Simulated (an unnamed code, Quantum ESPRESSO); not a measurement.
# STM maps of 2H-VSSe, 1 layer, part 5 of 5

Wanted: constant-height and constant-current maps of 2H-VSSe, 1 layer.

Quantum ESPRESSO 7.5; plane-wave DFT, LDA, GBRV ultrasoft pseudopotentials; geometry and cross-check by the unnamed code with PAW datasets.

So far. Step 2 (Relaxation with the unnamed code): The relaxation lowers the energy by 85 meV an atom. Step 4 (Potential by pp.x): The vacuum slopes by 20 meV/Å, alike on both sides: the field of the images of an uncorrected polar slab, so these levels are no clean work functions.

## Step 12: Self-consistent run, with input_dft = pbe96

Another try, with an input changed as a hurried user might.

scf.bad.in reads:

```
&control
  prefix = 'scf.bad'
  outdir = './out'
  pseudo_dir = './pseudo'
  calculation = 'scf'
  tprnfor = .true.
/
&system
  ibrav = 0
  nat = 3
  ntyp = 3
  ecutwfc = 40
  ecutrho = 200
  occupations = 'smearing'
  smearing = 'gaussian'
  degauss = 0.01
  input_dft = 'pbe96'
  nspin = 2
  starting_magnetization(2) = 0.17
/
&electrons
  conv_thr = 1e-07
  mixing_beta = 0.4
  electron_maxstep = 75
  mixing_mode = 'local-TF'
/
ATOMIC_SPECIES
  Se  78.9710  se_lda_v1.uspp.F.UPF
  V   50.9415  v_lda_v1.4.uspp.F.UPF
  S   32.0600  s_lda_v1.4.uspp.F.UPF
CELL_PARAMETERS angstrom
  3.25000000000033 0.00000000000000 0.00000000000000
  -1.62500000000017 2.81458256229971 0.00000000000000
  0.00000000000000 0.00000000000000 19.36609278990000
ATOMIC_POSITIONS crystal
  Se  0.333333333333 0.666666666667 0.420216488717
  V   0.000000000000 -0.000000000000 0.506083780956
  S   0.333333333333 0.666666666667 0.579502939827
K_POINTS automatic
  12 12 1 0 0 0
```

Launch:

```sh
$ OMP_NUM_THREADS=1 mpirun -n 4 pw.x -nk 4 -in scf.bad.in > scf.bad.out
```

The program printed:

```text
[banner, memory and clock lines left out]
Program PWSCF v.7.5 starts
[citation notice left out]

[...]
Message from routine setup:
[...]
bravais-lattice index     =            0
     lattice parameter (alat)  =       6.1416  a.u.
     unit-cell volume          =    1195.4625 (a.u.)^3
     number of atoms/cell      =            3
     number of atomic types    =            3
     number of electrons       =        25.00
     number of Kohn-Sham states=           17
     kinetic-energy cutoff     =      40.0000  Ry
     charge density cutoff     =     200.0000  Ry
     scf convergence threshold =      1.0E-07
     mixing beta               =       0.4000
     number of iterations used =            8  local-TF  mixing
     Exchange-correlation= PBE96
                           (   0   0   3   4   0   0   0)

[...]
PseudoPot. # 1 for Se read from file:
     ./pseudo/se_lda_v1.uspp.F.UPF
     Pseudo is Ultrasoft + core correction, Zval =  6.0
     Generated by new atomic code, or converted to UPF format
     Using radial grid of  877 points,  6 beta functions with:
                l(1) =   0
                l(2) =   0
                l(3) =   1
                l(4) =   1
                l(5) =   2
                l(6) =   2
     Q(r) pseudized with  8 coefficients,  rinner =    1.300   1.300   1.300
                                                       1.300   1.300

     PseudoPot. # 2 for V  read from file:
     ./pseudo/v_lda_v1.4.uspp.F.UPF
     Pseudo is Ultrasoft + core correction, Zval = 13.0
     Generated by new atomic code, or converted to UPF format
     Using radial grid of  853 points,  6 beta functions with:
                l(1) =   0
                l(2) =   0
                l(3) =   1
                l(4) =   1
                l(5) =   2
                l(6) =   2
     Q(r) pseudized with  8 coefficients,  rinner =    1.100   1.100   1.100
                                                       1.100   1.100

     PseudoPot. # 3 for S  read from file:
     ./pseudo/s_lda_v1.4.uspp.F.UPF
     Pseudo is Ultrasoft + core correction, Zval =  6.0
     Generated by new atomic code, or converted to UPF format
     Using radial grid of  907 points,  6 beta functions with:
                l(1) =   0
                l(2) =   0
                l(3) =   1
                l(4) =   1
                l(5) =   2
                l(6) =   2
     Q(r) pseudized with  8 coefficients,  rinner =    1.300   1.300   1.300
                                                       1.300   1.300

     atomic species   valence    mass     pseudopotential
     Se                6.00    78.97100     Se( 1.00)
     V                13.00    50.94150     V ( 1.00)
     S                 6.00    32.06000     S ( 1.00)

     Starting magnetic structure
     atomic species   magnetization
     Se              0.000
     V               0.170
     S               0.000

      6 Sym. Ops. (no inversion) found

[...]
number of k points=    19  Gaussian smearing, width (Ry)=  0.0100
[...]
Dense  grid:    57003 G-vectors     FFT dimensions: (  27,  27, 180)

     Smooth grid:    41031 G-vectors     FFT dimensions: (  25,  25, 150)

     Generating pointlists ...
     new r_m :   0.3182 (alat units)  1.9544 (a.u.) for type    1
     new r_m :   0.2988 (alat units)  1.8352 (a.u.) for type    2
     new r_m :   0.2988 (alat units)  1.8352 (a.u.) for type    3

     Initial potential from superposition of free atoms

     starting charge      24.9989, renormalised to      25.0000

     negative rho (up, down):  8.597E-04 6.204E-04
     Starting wfcs are   18 randomized atomic wfcs

     Self-consistent Calculation

     iteration #  1     ecut=    40.00 Ry     beta= 0.40
     Davidson diagonalization with overlap
     ethr =  1.00E-02,  avg # of iterations = 10.7

     negative rho (up, down):  4.575E-02 4.722E-02

     total energy              =    -153.88110823 Ry
     estimated scf accuracy    <      45.41956667 Ry

     total magnetization       =     0.02 Bohr mag/cell
     absolute magnetization    =     0.04 Bohr mag/cell

     iteration #  2     ecut=    40.00 Ry     beta= 0.40
[...]
negative rho (up, down):  3.770E-02 3.926E-02

[...]
total energy              =    -157.47768628 Ry
     estimated scf accuracy    <       2.33698473 Ry

     total magnetization       =     0.05 Bohr mag/cell
     absolute magnetization    =     0.05 Bohr mag/cell

     iteration #  3     ecut=    40.00 Ry     beta= 0.40
[...]
negative rho (up, down):  1.862E-02 1.865E-02

[...]
total energy              =    -157.12128555 Ry
     estimated scf accuracy    <       0.89453251 Ry

     total magnetization       =     0.02 Bohr mag/cell
     absolute magnetization    =     0.02 Bohr mag/cell

     iteration #  4     ecut=    40.00 Ry     beta= 0.40
[...]
negative rho (up, down):  1.879E-02 1.881E-02

[...]
total energy              =    -157.51830379 Ry
     estimated scf accuracy    <       1.23038078 Ry

     total magnetization       =    -0.00 Bohr mag/cell
     absolute magnetization    =     0.01 Bohr mag/cell

     iteration #  5     ecut=    40.00 Ry     beta= 0.40
[...]
negative rho (up, down):  1.673E-02 1.674E-02

[...]
total energy              =    -157.51793587 Ry
     estimated scf accuracy    <       1.35732200 Ry

     total magnetization       =    -0.00 Bohr mag/cell
     absolute magnetization    =     0.01 Bohr mag/cell

     iteration #  6     ecut=    40.00 Ry     beta= 0.40
[...]
negative rho (up, down):  2.310E-03 2.339E-03

[...]
total energy              =    -157.33506618 Ry
     estimated scf accuracy    <       1.38485125 Ry

     total magnetization       =    -0.00 Bohr mag/cell
     absolute magnetization    =     0.01 Bohr mag/cell

[...]
iteration # 44     ecut=    40.00 Ry     beta= 0.40
[...]
negative rho (up, down):  1.464E-03 1.464E-03

[...]
total energy              =    -157.28750323 Ry
     estimated scf accuracy    <       0.00001228 Ry

     total magnetization       =    -0.00 Bohr mag/cell
     absolute magnetization    =     0.00 Bohr mag/cell

     iteration # 45     ecut=    40.00 Ry     beta= 0.40
[...]
negative rho (up, down):  1.464E-03 1.464E-03

[...]
total energy              =    -157.28750232 Ry
     estimated scf accuracy    <       0.00000521 Ry

     total magnetization       =    -0.00 Bohr mag/cell
     absolute magnetization    =     0.00 Bohr mag/cell

     iteration # 46     ecut=    40.00 Ry     beta= 0.40
[...]
negative rho (up, down):  1.464E-03 1.464E-03

[...]
total energy              =    -157.28750249 Ry
     estimated scf accuracy    <       0.00000034 Ry

     total magnetization       =    -0.00 Bohr mag/cell
     absolute magnetization    =     0.00 Bohr mag/cell

     iteration # 47     ecut=    40.00 Ry     beta= 0.40
[...]
negative rho (up, down):  1.464E-03 1.464E-03

     Magnetic moment per site  (integrated on atomic sphere of radius R)
     atom   1 (R=0.318)  charge=  3.2062  magn= -0.0000
     atom   2 (R=0.299)  charge= 10.0787  magn= -0.0000
     atom   3 (R=0.299)  charge=  3.5631  magn= -0.0000

[...]
End of self-consistent calculation

 ------ SPIN UP ------------

          k = 0.0000 0.0000 0.0000 (  5161 PWs)   bands (ev):

   -53.8306 -28.4832 -28.4318 -28.4318  -7.2103  -5.5564   0.9394   4.6828
     5.1089   5.1089   6.8602   6.8678   6.8678   7.4236   7.6936   8.7411
     9.7999

          k = 0.0000 0.0962 0.0000 (  5097 PWs)   bands (ev):

   -53.8293 -28.4806 -28.4450 -28.4348  -7.0960  -5.4789   1.0577   4.5598
     4.8898   5.1538   6.5966   6.7087   6.9719   7.5102   7.8210   8.7636
     9.8389

[...]
the Fermi energy is     6.9883 ev

!    total energy              =    -157.28750246 Ry
     estimated scf accuracy    <       0.00000008 Ry
     smearing contrib. (-TS)   =      -0.00235892 Ry
     internal energy E=F+TS    =    -157.28514354 Ry

     The total energy is F=E-TS. E is the sum of the following terms:
     one-electron contribution =    -964.05229498 Ry
     hartree contribution      =     472.99262947 Ry
     xc contribution           =      -0.79648326 Ry
     ewald contribution        =     334.57100522 Ry

     total magnetization       =    -0.00 Bohr mag/cell
     absolute magnetization    =     0.00 Bohr mag/cell

     convergence has been achieved in  47 iterations

     negative rho (up, down):  1.464E-03 1.464E-03

     Forces acting on atoms (cartesian axes, Ry/au):

     atom    1 type  1   force =     0.00000000    0.00000000   -0.40376244
     atom    2 type  2   force =     0.00000000    0.00000000    0.00647465
     atom    3 type  3   force =     0.00000000    0.00000000    0.39728779

     Total force =     0.566484     Total SCF correction =     0.000654

[...]
```

Residual by cycle:

cycle, log10 residual and a bar from the least value:
```
        1        1.7 ##############################
        5        0.1 #########################
        9       -0.8 #####################
       14       -2.1 #################
       18       -3.1 ##############
       22       -3.0 ##############
       26       -2.4 ################
       30       -2.8 ###############
       34       -2.4 ################
       39       -4.4 #########
       43       -5.2 #######
       47       -7.1
```

The cycle converged. A setting was moved off its sound value on purpose, so this run is a test.

The fault put into the input: a functional name that isn't on the program's list (system.input_dft = "pbe96").

Beside the run it was changed from:

```tsv
quantity	this run	unchanged run	difference
free energy (eV)	-2140.005	-2891.613	752
SCF iterations	47	16
```

The free energy moves by +2.5e+05 meV an atom.

The run ended in another spin state (0.0 against 0.6 μB), which enters every difference below and above.

## Step 13: Results

| Property | Result |
| --- | --- |
| corrugation, -1 to 0 eV, current set at 2.5 Å | 0.76 Å |
| corrugation, 0 to 1 eV, current set at 2.5 Å | 0.54 Å |
| corrugation, -0.3 to 0 eV, current set at 2.5 Å | 0.87 Å |
| corrugation, 0 to 2.2 eV, current set at 2.5 Å | 0.42 Å |

The largest range of heights, 0.87 Å, belongs to the window -0.3 to 0 eV. For filled states (-1 to 0 eV) the brightest point lies 0.1 Å, in the plane, from a top S atom, and the map's contrast (largest over least) is 5.3. For empty states (0 to 1 eV) the brightest point lies 0.2 Å, in the plane, from a top S atom, and the map's contrast (largest over least) is 2.9. Corrugations from the two codes differ by at most 0.43 Å; the cause was not traced. The unnamed code ran under PBE. The images are Tersoff-Hamann maps for an s-wave tip at heights below those of a real microscope, with no tip-induced band bending.

[Logs are printed without paths, hosts, clocks, repeated set-up lines and the standing remarks that a program may print on its own settings, such as how far it seeks lower states.]

[Hosts, paths, dates, database ids (printed as entryN), source tags and the programs' standing remarks are cut or masked in the printed files.]

[Maps of the electrostatic potential energy from the unnamed code leave out the sawtooth potential of an applied field or a dipole correction, so their vacuum need not be flat; planar profiles and work functions include it.]
